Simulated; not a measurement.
## NbSnPt in the AlB2 type: electron–phonon coupling and resistivity

Aim: how strongly do electrons couple to phonons in NbSnPt in the AlB2 type, and what resistivity does that give?

Method: DFT PBE, scalar-relativistic, plane waves, PAW; PAW set soft_1.

The structure was built from a prototype and need not be the compound's stable phase.

**1. The structure**

Symmetry: P-6m2, No. 187, hexagonal system. Conventional cell: a = 4.042 Å, b = 4.042 Å, c = 4.244 Å, α = 90.00°, β = 90.00°, γ = 120.00°. Nb has 6 Pt at 3.15 Å and 6 Sn at 3.15 Å nearest. Nearest to Sn lie 3 Pt at 2.33 Å and 6 Nb at 3.15 Å. Nearest to Pt lie 3 Sn at 2.33 Å and 6 Nb at 3.15 Å. Farther neighbours are not listed.

**2. A first look on a coarse mesh**

One cheap point first: pressure, gap and cost.

File input.yaml:

```yaml
crystal:
  lattice:
    - [4.04151, 0.0, 0.0]
    - [-2.02075, 3.50005, 0.0]
    - [0.0, 0.0, 4.24359]
  atoms:
    - { symbol: Nb, position: [0.0, 0.0, 0.0] }
    - { symbol: Sn, position: [0.33333333, 0.66666667, 0.5] }
    - { symbol: Pt, position: [0.66666667, 0.33333333, 0.5] }
kpoints:
  mp_grid: { grid: [6, 6, 4] }
hamiltonian:
  xc: pbe
  pseudopotentials: { kind: paw, paw: { folder: soft_1 } }
scf:
  occupations: { method: gaussian, width: 0.1 }
output:
  forces: true
  stress: true
  eigenvalues: true
```

Launch:

```sh
> dft run input.yaml --threads 4 --pin off --max-ram 12288MiB --backend cpu --events-out ev --progress --plain --runs-dir out
```

Numbers of over 12 decimals in the logs are rounded to 6 here.

Log:

```text
[the first part of the log is left out]
E sigma→0 (E₀):  -23099.619702 eV
Entropy (-TS):   -0.009323 eV (-3.108 meV/atom)
Fermi energy:    16.092427 eV
--- Per-component energies (eV) ---
  E_band       = -371.489149
  E_kinetic    = 1140.790100
  E_local      = -3845.624955  (includes V_loc(G=0)·N_el)
  E_nonlocal   = 446.799666
  E_hartree    = 1601.234821
  E_xc         = -524.277956
  E_vxc        = -552.968619  (∫ρ·V_xc dr)
  E_paw        = -16938.583682  (= ΣΔE_a)
  E_vpaw       = -762.955795  (= ΣTr[D̂ρ^β])
  E_aug_tail   = 0.001441  (compensation charges beyond the density's cutoff)
  E_ewald      = -4979.954475
  E_smearing   = -0.009323  (= −TS)
  E_closure    = 0.000000  (closes the sum)
  Σ components = -23099.624364   (vs F -23099.624364, Δ=0.00e0)
--- Forces (eV/Å), atoms counted from 1 ---
  atom   1  Nb     0.00000000    -0.00000000    -0.00000000
  atom   2  Sn     0.00000000    -0.00000000    -0.00000000
  atom   3  Pt     0.00000000     0.00000000     0.00000000
  max |Σ_I F_I| component: 1.85e-16 eV/Å
--- Stress (GPa, compression-positive) ---
       33.741367      -0.000000      -0.000000
       -0.000000      33.741367      -0.000000
       -0.000000      -0.000000     -15.242935
  P = ⅓ Tr σ = 17.4133 GPa (174.133 kbar)
--- Band table (eV; the first three rows and the last of 21) ---
  k-point 0: bands = ["-82.5123", "-39.4648", "-36.9006", "-36.9006", "-36.4727", "-15.5173", "-15.4148", "-15.4148", "-5.0251", "-5.0251", "-5.0118", "-4.9232", "-4.9232", "5.4132", "10.7394", "10.7394", "11.9385", "12.7027", "12.7027", "15.5229", "15.6316", "15.6316", "15.7078", "16.9114", "16.9114", "20.9355", "21.7693"]
  k-point 1: bands = ["-82.5123", "-39.4648", "-36.9005", "-36.9005", "-36.4727", "-15.5275", "-15.4144", "-15.4144", "-5.0264", "-5.0264", "-5.0041", "-4.9242", "-4.9242", "5.7701", "10.6523", "10.6523", "11.7686", "12.6033", "12.6033", "14.1304", "15.9386", "15.9386", "16.2076", "17.0774", "17.0774", "21.3912", "21.7869"]
  k-point 2: bands = ["-82.5123", "-39.4648", "-36.9005", "-36.9005", "-36.4727", "-15.5376", "-15.4140", "-15.4140", "-5.0276", "-5.0276", "-4.9965", "-4.9253", "-4.9253", "6.2143", "10.5823", "10.5823", "11.1938", "12.4668", "12.4668", "13.6810", "16.5953", "16.7468", "16.7468", "16.7921", "16.7921", "21.0903", "21.0903"]
  k-point 20: bands = ["-82.5119", "-39.4622", "-36.9045", "-36.8991", "-36.4736", "-15.5289", "-15.4402", "-15.4386", "-5.1438", "-5.1023", "-4.9447", "-4.9357", "-4.9135", "8.0590", "10.6673", "11.3615", "12.2366", "12.2920", "13.2061", "13.4200", "13.8625", "15.0156", "15.2411", "17.1008", "18.7293", "19.0069", "19.0486"]
```

Wall time 1.1 s (4 threads of Arm Neoverse V1, shared host); peak memory 0.37 GiB; 3.9 s of CPU time.

Numbers from this step:

* pressure: 17.41 GPa
* volume per atom: 20.01 Å³/atom
* metallic on mesh: yes
* gap on the k-mesh: 0 eV

The start is at 17 GPa on this mesh and has no gap.

**3. Rough relaxation**

Large forces or a large pressure at the start call for a first relaxation with loose thresholds.

input.yaml: that of step 2 with these lines changed.

```diff
@@ -10,3 +10,3 @@
 kpoints:
-  mp_grid: { grid: [6, 6, 4] }
+  mp_grid: { grid: [6, 6, 6] }
 hamiltonian:
@@ -20 +20,6 @@
   eigenvalues: true
+relax:
+  adjacent_minimum: "off"
+  f_tol: 0.05
+  max_steps: 80
+  cell: { stress_tol: 0.5 }
```

Log:

```text
[...]
Crystal: 3 atoms, lattice volume = 60.028 Å³
Basis set: ecut = 420 eV, 1191 PW (Γ), exchange–correlation on 60×60×60 points (8 copies of the dense FFT grid, shifted against one another)
Bands: 27, of which v1, the nominal top of the filled ones, is band 23 counted from 1 (22 counted from 0)
Symmetry: 12 space group operations
[...]
k-points: 28 of 216 (time reversal used)
[...]
SCF iter   1: F=—  HF=-23101.419754 eV  |F-HF|=—  |Δ(HF+E_count)|=         —  Δρ=1.05e-1  dr2=9.19e0  ethr=3.10e-3  ⟨swp⟩=5.9  Hψ=3113  notcnv=0
[...]
SCF iter   9: F=-23099.602906 eV  HF=-23099.602906 eV  |F-HF|=3.77e-9  |Δ(HF+E_count)|=   1.43e-8  Δρ=3.41e-6  dr2=1.02e-8  ethr=2.22e-10  ⟨swp⟩=6.7  Hψ=3017  notcnv=0
SCF 1 converged in 9 iterations: F = -23099.602906 eV  dr2 = 1.02e-8
[...]
relax step   1: F+E_penalty+E_count = -23099.60290569 eV  Δ(F+E_penalty+E_count) = +0.000e0 eV  max|allowed force component| = 1.419e-16 eV/Å  Δτ_max = 0.0000 Å  P = +17.565 GPa  Ω = 60.028 Å³  (9 SCF iters, dr2 threshold 1.00e-7 eV, accepted)
Crystal: 3 atoms, lattice volume = 63.561 Å³
Basis set: ecut = 420 eV, 1207 PW (Γ), exchange–correlation on 60×60×60 points (8 copies of the dense FFT grid, shifted against one another)
[...]
iter 1 solved again at ethr=5.01e-5 eV; its pass at ethr=3.10e-3 eV (dr2=2.25e-2 eV) is discarded
[...]
SCF iter   7: F=-23100.607575 eV  HF=-23100.607575 eV  |F-HF|=6.55e-11  |Δ(HF+E_count)|=   1.21e-8  Δρ=3.82e-6  dr2=9.71e-9  ethr=6.67e-10  ⟨swp⟩=5.9  Hψ=2883  notcnv=0
SCF 2 converged in 7 iterations: F = -23100.607575 eV  dr2 = 9.71e-9
relax step   2: F+E_penalty+E_count = -23100.60757523 eV  Δ(F+E_penalty+E_count) = -1.005e0 eV  max|allowed force component| = 3.732e-16 eV/Å  Δτ_max = 0.0000 Å  P = +0.096 GPa  Ω = 63.561 Å³  energy of the carried Pulay correction = -8.946e-4 eV  (7 SCF iters, dr2 threshold 3.00e-7 eV, accepted)
Crystal: 3 atoms, lattice volume = 62.001 Å³
Basis set: ecut = 420 eV, 1195 PW (Γ), exchange–correlation on 60×60×60 points (8 copies of the dense FFT grid, shifted against one another)
[...]
SCF iter   6: F=-23101.007132 eV  HF=-23101.007132 eV  |F-HF|=3.86e-9  |Δ(HF+E_count)|=   1.30e-8  Δρ=4.48e-6  dr2=8.87e-9  ethr=3.89e-10  ⟨swp⟩=3.0  Hψ=2828  notcnv=0
SCF 3 converged in 6 iterations: F = -23101.007132 eV  dr2 = 8.87e-9
relax step   3: F+E_penalty+E_count = -23101.00713156 eV  Δ(F+E_penalty+E_count) = -3.996e-1 eV  max|allowed force component| = 1.234e-16 eV/Å  Δτ_max = 0.0000 Å  P = -0.937 GPa  Ω = 62.001 Å³  energy of the carried Pulay correction = -6.007e-4 eV  (6 SCF iters, dr2 threshold 3.00e-7 eV, accepted)
[...]
relax step   4: F+E_penalty+E_count = -23101.34096367 eV  Δ(F+E_penalty+E_count) = -3.338e-1 eV  max|allowed force component| = 1.943e-16 eV/Å  Δτ_max = 0.0000 Å  P = -0.782 GPa  Ω = 60.068 Å³  energy of the carried Pulay correction = -2.073e-4 eV  (6 SCF iters, dr2 threshold 3.00e-7 eV, accepted)
[...]
relax step   5: F+E_penalty+E_count = -23101.64730898 eV  Δ(F+E_penalty+E_count) = -3.063e-1 eV  max|allowed force component| = 4.973e-17 eV/Å  Δτ_max = 0.0000 Å  P = +0.031 GPa  Ω = 58.100 Å³  energy of the carried Pulay correction = +2.105e-4 eV  (6 SCF iters, dr2 threshold 3.00e-7 eV, accepted)
[...]
relax step   6: F+E_penalty+E_count = -23101.93333686 eV  Δ(F+E_penalty+E_count) = -2.860e-1 eV  max|allowed force component| = 5.551e-17 eV/Å  Δτ_max = 0.0000 Å  P = +0.986 GPa  Ω = 56.252 Å³  energy of the carried Pulay correction = +6.133e-4 eV  (6 SCF iters, dr2 threshold 3.00e-7 eV, accepted)
[...]
relax step   7: F+E_penalty+E_count = -23102.12560769 eV  Δ(F+E_penalty+E_count) = -1.923e-1 eV  max|allowed force component| = 2.024e-16 eV/Å  Δτ_max = 0.0000 Å  P = +2.513 GPa  Ω = 54.544 Å³  energy of the carried Pulay correction = +9.928e-4 eV  (6 SCF iters, dr2 threshold 3.00e-7 eV, accepted)
[...]
relax step   8: F+E_penalty+E_count = -23102.13620717 eV  Δ(F+E_penalty+E_count) = -1.060e-2 eV  max|allowed force component| = 1.257e-16 eV/Å  Δτ_max = 0.0000 Å  P = -3.019 GPa  Ω = 56.019 Å³  energy of the carried Pulay correction = +5.857e-4 eV  (6 SCF iters, dr2 threshold 3.00e-7 eV, accepted)
[...]
relax step   9: F+E_penalty+E_count = -23102.14639898 eV  Δ(F+E_penalty+E_count) = -1.019e-2 eV  max|allowed force component| = 8.635e-17 eV/Å  Δτ_max = 0.0000 Å  P = +0.014 GPa  Ω = 55.054 Å³  energy of the carried Pulay correction = +8.395e-4 eV  (6 SCF iters, dr2 threshold 3.00e-7 eV, accepted)
Basis set: ecut = 420 eV, 1085 PW (Γ), exchange–correlation on 64×64×48 points (8 copies of the dense FFT grid, shifted against one another)
[...]
SCF iter   6: F=-23102.153790 eV  HF=-23102.153790 eV  |F-HF|=0.00e0  |Δ(HF+E_count)|=  2.18e-11  Δρ=2.32e-7  dr2=2.35e-11  ethr=1.00e-12  ⟨swp⟩=2.9  Hψ=2632  notcnv=0
SCF 10 converged in 6 iterations: F = -23102.153790 eV  dr2 = 2.35e-11
relax step  10: F+E_penalty+E_count = -23102.15378958 eV  Δ(F+E_penalty+E_count) = -7.391e-3 eV  max|allowed force component| = 1.681e-16 eV/Å  Δτ_max = 0.0000 Å  P = +0.293 GPa  Ω = 55.054 Å³  stress off target by 4.66e-1 GPa  SCF on the basis re-selected at this cell (its energy is not comparable with the rows above)  (6 SCF iters)
basis re-selected at this cell: Δ(F+E_penalty+E_count) = -7.391e-3 eV, ΔP = +0.279 GPa vs the last step (what re-selecting the basis moved, of the pressure what is left beyond the Pulay correction that the steps carried, after the strain that the cell walked since its last selection, with what the two solves' SCF thresholds leave and, on support functions, any second-order correction that the steps lacked; it is no measure of the basis error at this ecutwfc). The dense FFT grid was sized anew with the basis: this SCF ran on 32×32×24 points, the steps before it on 30×30×30, so part of this shift can come from that change (see relax.cell in the input reference). [rest of the remark cut]
SCF converged after 6 iterations
Free energy (F): -23102.153790 eV
[...]
Internal energy: -23102.141630 eV  (E = F + TS)
E sigma→0 (E₀):  -23102.147710 eV
Entropy (-TS):   -0.012160 eV (-4.053 meV/atom)
Fermi energy:    18.378020 eV
[...]
--- Stress (GPa, compression-positive) ---
        0.465685       0.000000      -0.000000
        0.000000       0.465685       0.000000
       -0.000000       0.000000      -0.053759
  P = ⅓ Tr σ = 0.2925 GPa (2.925 kbar)
--- Band table (eV; the first three rows and the last of 28) ---
  k-point 0: bands = [... 19 lower, 16.0641, 16.1023, 16.1023, 19.1089, 20.0714, 20.0714, 22.2272, 22.2272]
  k-point 1: bands = [... 19 lower, 16.8071, 16.8911, 16.8911, 19.3031, 19.3031, 19.3491, 21.2806, 23.4563]
  k-point 2: bands = [... 19 lower, 17.5978, 17.8373, 17.8373, 18.7680, 18.7680, 20.0108, 20.5362, 22.4294]
  k-point 27: bands = [... 19 lower, 15.7102, 16.8612, 17.2333, 17.8573, 20.1089, 20.1694, 20.5035, 20.6833]
--- Relaxed structure (9 steps of the walk, 9 accepted, 1 SCFs on fresh bases) ---
  F+E_penalty+E_count = -23102.15378958 eV   max|allowed force component| = 1.681e-16 eV/Å   (the final SCF, on the basis selected at the relaxed cell)
  cell:  # Å, volume = 55.0537 Å³
    - [4.591871, -3.2798605709034424e-6, 1.1468535351601934e-17]
    - [-2.295932, 3.976678, -5.734260581586248e-18]
    - [1.2041975455845731e-17, 0, 3.014924]
  atoms:
    - { symbol: Nb, position: [0, 0, 0] }
    - { symbol: Sn, position: [0.333333, 0.666667, 0.500000] }
    - { symbol: Pt, position: [0.666667, 0.333333, 0.500000] }
```

Run time: 14 s. Hardware: 4 threads; peak memory 0.42 GiB; 51 s of CPU time.

Step by step:

```tsv
step	energy less that of the first step (eV)	largest force component (eV/Å)	pressure (GPa)	volume (Å³)
1	0.0000	0.0000	17.57	60.03
2	-1.0047	0.0000	0.10	63.56
3	-1.4042	0.0000	-0.94	62.00
4	-1.7381	0.0000	-0.78	60.07
5	-2.0444	0.0000	0.03	58.10
6	-2.3304	0.0000	0.99	56.25
7	-2.5227	0.0000	2.51	54.54
8	-2.5333	0.0000	-3.02	56.02
9	-2.5435	0.0000	0.01	55.05
10*	-2.5509	0.0000	0.29	55.05
```

Relaxation steps marked * repeat the geometry before them on a plane-wave basis chosen anew for their cell, so energy and pressure can jump there.

Forces are held to the 12 operations that the run works with; a distortion that breaks them can't arise in this run.

```tsv
cell as run	before	after	change
a (Å)	4.042	4.592	+13.6 %
b (Å)	4.042	4.592	+13.6 %
c (Å)	4.244	3.015	-29.0 %
volume (Å³/atom)	20.01	18.35	-8.3 %
```

Final coordinates:

```xyz
3
Lattice="4.5919 0.0000 0.0000 -2.2959 3.9767 0.0000 0.0000 0.0000 3.0149" Properties=species:S:1:pos:R:3 pbc="T T T"
Nb    0.0000    0.0000    0.0000
Sn    0.0000    2.6511    1.5075
Pt    2.2959    1.3256    1.5075
```

Numbers from this step:

- pressure: 0.2925 GPa
- volume per atom: 18.35 Å³/atom

The largest force is now zero by symmetry and the largest stress component 0.47 GPa.

**4. Relaxing cell and atoms**

Lattice constant and positions set the bands and the force constants, so the cell is relaxed first.

input.yaml, the sections that differ from step 3:

```yaml
crystal:
  lattice:
    - [4.5918706127, -3.2799e-06, 0.0]
    - [-2.2959324659, 3.9766782415, 0.0]
    - [0.0, 0.0, 3.0149236827]
  atoms:
    - { symbol: Nb, position: [0.0, 0.0, 0.0] }
    - { symbol: Sn, position: [0.3333333333, 0.6666666667, 0.5] }
    - { symbol: Pt, position: [0.6666666667, 0.3333333333, 0.5] }
kpoints:
  mp_grid: { grid: [9, 9, 10] }
relax:
  adjacent_minimum: "off"
  f_tol: 0.005
  max_steps: 80
  cell: { stress_tol: 0.05 }
# hamiltonian, scf, output: as in step 3
```

Log:

```text
[the first part of the log is left out]
  E_vxc        = -552.650082  (∫ρ·V_xc dr)
  E_paw        = -16936.972407  (= ΣΔE_a)
  E_vpaw       = -760.809626  (= ΣTr[D̂ρ^β])
  E_aug_tail   = 0.001424  (compensation charges beyond the density's cutoff)
  E_ewald      = -5348.811913
  E_smearing   = -0.014615  (= −TS)
  E_closure    = -0.000000  (closes the sum)
  Σ components = -23102.137518   (vs F -23102.137518, Δ=0.00e0)
[...]
--- Stress (GPa, compression-positive) ---
        0.001713      -0.000000       0.000000
       -0.000000       0.001713       0.000000
        0.000000       0.000000      -0.011910
  P = ⅓ Tr σ = -0.0028 GPa (-0.028 kbar)
--- Band table (eV; the first three rows and the last of 72) ---
[...]
--- Relaxed structure (3 steps of the walk, 2 accepted, 1 SCFs on fresh bases) ---
[...]
cell:  # Å, volume = 55.1545 Å³
    - [4.595305, -3.2823380295933873e-6, 0.0]
    - [-2.297650, 3.979653, 0.0]
    - [0.0, 0.0, 3.015931]
  atoms:
    - { symbol: Nb, position: [0, 0, 0.0] }
    - { symbol: Sn, position: [0.333333, 0.666667, 0.500000] }
    - { symbol: Pt, position: [0.666667, 0.333333, 0.500000] }
```

The job ended after 15 s (4 threads; peak memory 0.48 GiB; 56 s of CPU time).

Little changed from the start: no atom moved by 0.005 Å and no cell edge by 0.1 %.

Numbers from this step:

```
pressure        : -0.002828 GPa
volume per atom : 18.38 Å³/atom
```

The largest force is now zero by symmetry and the largest stress component 0.012 GPa.

**5. Relaxing tightly for phonons**

No force is left; the cell is relaxed once more with another smearing and tight thresholds.

input.yaml, the sections that differ from step 4:

```yaml
crystal:
  lattice:
    - [4.595305477, -3.2823e-06, 0.0]
    - [-2.2976498959, 3.9796529224, 0.0]
    - [0.0, 0.0, 3.0159308174]
  atoms:
    - { symbol: Nb, position: [0.0, 0.0, 0.0] }
    - { symbol: Sn, position: [0.3333333333, 0.6666666667, 0.5] }
    - { symbol: Pt, position: [0.6666666667, 0.3333333333, 0.5] }
kpoints:
  mp_grid: { grid: [6, 6, 10] }
scf:
  occupations: { method: methfessel_paxton, width: 0.2 }
relax:
  adjacent_minimum: "off"
  f_tol: 0.001
  max_steps: 60
  cell: { stress_tol: 0.01 }
# hamiltonian, output: as in step 4
```

Log:

```text
[the first part of the log is left out]
  E_vxc        = -552.650965  (∫ρ·V_xc dr)
  E_paw        = -16936.976996  (= ΣΔE_a)
  E_vpaw       = -760.813563  (= ΣTr[D̂ρ^β])
  E_aug_tail   = 0.001435  (compensation charges beyond the density's cutoff)
  E_ewald      = -5348.176955
  E_smearing   = -0.005496  (= −TS)
  E_closure    = -0.000000  (closes the sum)
  Σ components = -23102.134491   (vs F -23102.134491, Δ=0.00e0)
[...]
--- Stress (GPa, compression-positive) ---
        0.000113      -0.000000       0.000000
       -0.000000       0.000113       0.000000
        0.000000       0.000000       0.000156
  P = ⅓ Tr σ = 0.0001 GPa (0.001 kbar)
--- Band table (eV; the first three rows and the last of 42) ---
[...]
--- Relaxed structure (5 steps of the walk, 5 accepted, 1 SCFs on fresh bases) ---
[...]
cell:  # Å, volume = 55.1649 Å³
    - [4.592972, -3.280659301054187e-6, 0]
    - [-2.296483, 3.977632, 0]
    - [0, 0, 3.019568]
  atoms:
    - { symbol: Nb, position: [0, 0, 0.0] }
    - { symbol: Sn, position: [0.333333, 0.666667, 0.500000] }
    - { symbol: Pt, position: [0.666667, 0.333333, 0.500000] }
```

Elapsed: 11 s, on 4 threads; peak memory 0.45 GiB.

Relaxation path:

```tsv
step	energy less that of the first step (eV)	largest force component (eV/Å)	pressure (GPa)	volume (Å³)
1	0.0000	0.0000	-0.01	55.15
2	0.0000	0.0000	-0.06	55.19
3	-0.0001	0.0000	0.03	55.15
4	-0.0001	0.0000	-0.03	55.17
5	-0.0001	0.0000	0.00	55.16
6	-0.0001	0.0000	0.00	55.16
```

The log counts 1 steps on a newly chosen plane-wave basis, not all of them marked here; energy and pressure can jump at such steps.

```tsv
conventional cell, symmetrised	before	after	change
a (Å)	4.595	4.593	-0.1 %
b (Å)	4.595	4.593	-0.1 %
c (Å)	3.016	3.020	+0.1 %
volume (Å³/atom)	18.38	18.39	+0.0 %
```

Final coordinates:

```xyz
3
Lattice="4.5930 0.0000 0.0000 -2.2965 3.9776 0.0000 0.0000 0.0000 3.0196" Properties=species:S:1:pos:R:3 pbc="T T T"
Nb    0.0000    0.0000    0.0000
Sn    0.0000    2.6518    1.5098
Pt    2.2965    1.3259    1.5098
```

Numbers from this step:

| Quantity | Value |
| --- | --- |
| pressure | 1.27e-4 GPa |
| volume per atom | 18.39 Å³/atom |

The largest force is now zero by symmetry and the largest stress component 1.6e-4 GPa, small enough for phonons.

[end of part 1 of 3]

[Logs are printed without paths, hosts, clocks, repeated set-up lines and the standing remarks that a program may print on its own settings, such as how far it seeks lower states.]

[Hosts, paths, dates, database ids (printed as entryN), source tags and the programs' standing remarks are cut or masked in the printed files.]
